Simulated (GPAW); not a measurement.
# Quasiparticle gap of InP (F-43m) in GPAW, part 2 of 2

Aim: the G0W0 gap of InP (F-43m) on PBE, step by step.

GPAW 26.7.0; PBE and many-body steps on it, plane waves. Known limits of the many-body steps: not at the basis limit; no spin-orbit coupling.

So far. Step 3 (Bands along the symmetry lines): The gap is 0.708 eV, as in the run before at this level. Step 4 (Empty states on the mesh, 6×6×6 mesh, 603 bands): On this mesh the gap is 0.708 eV.

The database entry behind the starting cell differs from later determinations by our own check (0.1 to 0.3 % short, probably kX units), so it need not match the best structure at ambient conditions.

### 5. Screening and self-energy, 6×6×6 mesh, 276 bands, screening to 180 eV

Now the one-shot GW correction: screening in the RPA, then the self-energy of the levels asked for.

This step: G0W0 on PBE, plane waves, PAW.

Input file run.py:

```python
import json
import numpy as np
from gpaw.mpi import world
from gpaw.response.g0w0 import G0W0

gw = G0W0('full.gpw',
    filename='gw',
    kpts=[0],
    bands=(7, 11),
    ecut=180,
    nbands=276,
    integrate_gamma='WS',
    ppa=True)
gw.calculate()
res = {mode: {k: v for k, v in r.items() if k != 'sigma_eskwn'}
       for mode, r in gw.all_results.items()}

if world.rank == 0:
    with open('result.json', 'w') as f:
        json.dump(res, f, default=lambda x: x.tolist())
```

On the command line:

```console
$ mpirun -n 4 gpaw python run.py
```

Numbers of over 12 decimals in the logs are rounded to 6 here.

What it wrote:

```text
Using integrator: PointIntegrator
FrequencyGridDescriptor(from 0.000+0.000j to 0.000+27.211j eV, 2 points)
Nonperiodic BCs:  [False False False]
Using integrator: PointIntegrator
FrequencyGridDescriptor(from 0.000+0.000j to 0.000+27.211j eV, 2 points)
Nonperiodic BCs:  [False False False]
  ___  _ _ _
 |   || | | |
 | | || | | |
 |__ ||_____|
 |___|

BZ k-points: Symmetries present (total): 24

  [... matrices ...]
216 k-points: 6 x 6 x 6 Monkhorst-Pack grid + [1/12,1/12,1/12]
16 k-points in the irreducible part of the Brillouin zone
       k-points in crystal coordinates                weights
   0:     0.00000000    0.00000000    0.00000000          1/216
   1:     0.16666667    0.16666667    0.00000000          6/216
   2:     0.16666667    0.16666667    0.16666667          8/216
   3:     0.33333333    0.16666667    0.16666667         12/216
   4:     0.33333333    0.33333333   -0.33333333         12/216
   5:     0.33333333    0.33333333    0.00000000          6/216
   6:     0.33333333    0.33333333    0.16666667         24/216
   7:     0.33333333    0.33333333    0.33333333          8/216
   8:     0.50000000    0.33333333   -0.33333333         24/216
   9:     0.50000000    0.33333333   -0.16666667         12/216
          ...
  15:     0.50000000    0.50000000    0.50000000          4/216

Distributing spins, k-points and bands (1 x 1 x 4) over 4 processes
Number of blocks: 1

Quasi particle states:
k-points (IBZ indices): [0]
Band range: (7, 11)
  [... matrices ...]
Computational parameters:
Plane wave cut-off: 180 eV
Number of bands: 276
Coulomb cutoff: None
Broadening: 0.1 eV

fxc modes: GW
Kernel: RPA
Using Godby-Needs plasmon-pole approximation:
  Fitting energy: i*E0, E0 = 1.000 Hartree
Summing all q:

Calculating screened Coulomb potential
No Coulomb truncation
FrequencyGridDescriptor(from 0.000+0.000j to 0.000+27.211j eV, 2 points)
Removing empty qpoint cache files...

Calculating chi0 body with:
    Ground state adapter containing:
    Number of spins: 1
    Number of kpoints: 216
    Number of irreducible kpoints: 16
    Number of completely occupied states: 9
    Number of partially occupied states: 9
    Occupied states memory: 1.271805 M / cpu

    Linear response parametrization:
    q_c: [1.3877787807814457e-17, 1.3877787807814457e-17, 1.3877787807814457e-17]
    Number of frequency points: 2
    Planewave cutoff: 180.0
    Number of bands: 276
    Number of planewaves: 283
    Broadening (eta): 1e-06
    comm.size: 4
    kncomm.size: 4
    blockcomm.size: 1

    Memory estimate of potentially large arrays:
        chi0_wGG: 2.444122 M / cpu
Integrating chi0 body.

Symmetries of q_c:
    Direct symmetries (Uq -> q): 24
    Indirect symmetries (TUq -> q): 24
In total 48 allowed symmetries.

  [... matrices ...]
16 groups of equivalent kpoints. 92.592593% reduction.

Integral kind: response function
Integrating chi0 head and wings.

Symmetries of q_c:
    Direct symmetries (Uq -> q): 24
    Indirect symmetries (TUq -> q): 24
In total 48 allowed symmetries.

  [... matrices ...]
16 groups of equivalent kpoints. 92.592593% reduction.

Integral kind: response function wings

Calculating chi0 body with:
    Ground state adapter containing:
    Number of spins: 1
    Number of kpoints: 216
    Number of irreducible kpoints: 16
    Number of completely occupied states: 9
    Number of partially occupied states: 9
[... the further q-points ...]

Results:
f:      Occupation numbers
eps:     KS-eigenvalues [eV]
vxc:     KS vxc [eV]
exx:     Exact exchange [eV]
sigma:   Self-energies [eV]
dsigma:  Self-energy derivatives
Z:       Renormalization factors
qp:      QP-energies [eV]

k-point 0 (0): (0.000, 0.000, 0.000)                GW
band       f     eps     vxc     exx   sigma  dsigma       Z      qp
                                                                   GW
   7   1.000   4.919 -15.136 -16.678   0.821  -0.286   0.778   4.358
   8   1.000   4.919 -15.136 -16.678   0.821  -0.286   0.778   4.358
   9   0.000   5.627 -14.063 -10.390  -3.571  -0.261   0.793   5.707
  10   0.000   8.984 -11.569  -7.135  -4.260  -0.259   0.794   9.122
```

The job ended after 8.1 min (4 MPI ranks of Intel Xeon Platinum 8259CL at 2.50GHz (Skylake/Cascade Lake), shared host; peak memory 1.4 GiB).

This step gave:

```yaml
g0w0_gap_on_the_points_computed: 1.349 eV
least_direct_g0w0_gap_on_the_computed_points: 1.349 eV
z_at_the_valence_top: 0.7778
z_at_the_conduction_bottom: 0.7931
starting_gap_on_the_mesh: 0.7081 eV
k_of_the_valence_top: 0, 0, 0
k_of_the_conduction_bottom: 0, 0, 0
```

The gap on the mesh goes from 0.71 eV to 1.35 eV, a correction of +0.64 eV.

Limits: finite bands, cutoff and mesh; no spin-orbit coupling. v1 is the top filled band, c1 the lowest empty one. Levels before and after the correction, in eV, zero at the valence-band top of each column:

```csv
,conduction bottom,valence top
Kohn-Sham,0.71,0.00
G0W0,1.35,0.00
```

```csv
,level,energy (eV)
Kohn-Sham,Γ v2-v1,0.000
Kohn-Sham,Γ c1,0.708
Kohn-Sham,Γ c2,4.065
G0W0,Γ v2-v1,0.000
G0W0,Γ c1,1.349
G0W0,Γ c2,4.764
```

### 6. Where the time went

Times are wall times on 4 MPI ranks of Intel Xeon Platinum 8259CL at 2.50GHz (Skylake/Cascade Lake), shared host, good to a factor of about two.

```csv
step,time,share,memory (GiB)
ground state,7.3 s,1 %,0.64
bands along the symmetry lines,8.3 s,2 %,0.68
empty states on the mesh,12 s,2 %,1.1
screening and self-energy,8.1 min,95 %,1.4
```

### 7. Summary of results

| Quantity | Value |
| --- | --- |
| PBE gap | 0.71 eV, direct |
| G0W0 gap on the mesh | 1.35 eV |
| GW settings | 6×6×6 mesh, 276 bands, screening to 180 eV, Godby-Needs plasmon pole |
| known limits | not at the basis limit; no spin-orbit coupling |

In words: G0W0 moves the gap on the mesh from 0.71 eV to 1.35 eV (+0.64 eV), with Z of 0.78 and 0.79 at the edges. Only 1 of the mesh's irreducible points was corrected, so a valley elsewhere could overtake. The dearest step here is «screening and self-energy». Bands and cutoff are finite, so the gap is not at the basis limit. The miss can reach some tenths of an eV and take either sign; the mesh is an error of its own. These stock PAW sets were not made for GW. In the G0W0 run levels were corrected at 1 k point alone, so a gap called «on the mesh» is the least over those, and an edge elsewhere would be missed. The many-body steps are scalar-relativistic: spin-orbit coupling is not in them.

[Paths, hosts, dates, memory and timing lines, banners, echoed tables and standing remarks are left out of the program output.]

[Logs are printed without paths, hosts, clocks, repeated set-up lines and the standing remarks that a program may print on its own settings, such as how far it seeks lower states.]

[Runs of the session that timed out or met a known fault of the program may be left out.]

[Hosts, paths, dates, database ids (printed as entryN), source tags and the programs' standing remarks are cut or masked in the printed files.]
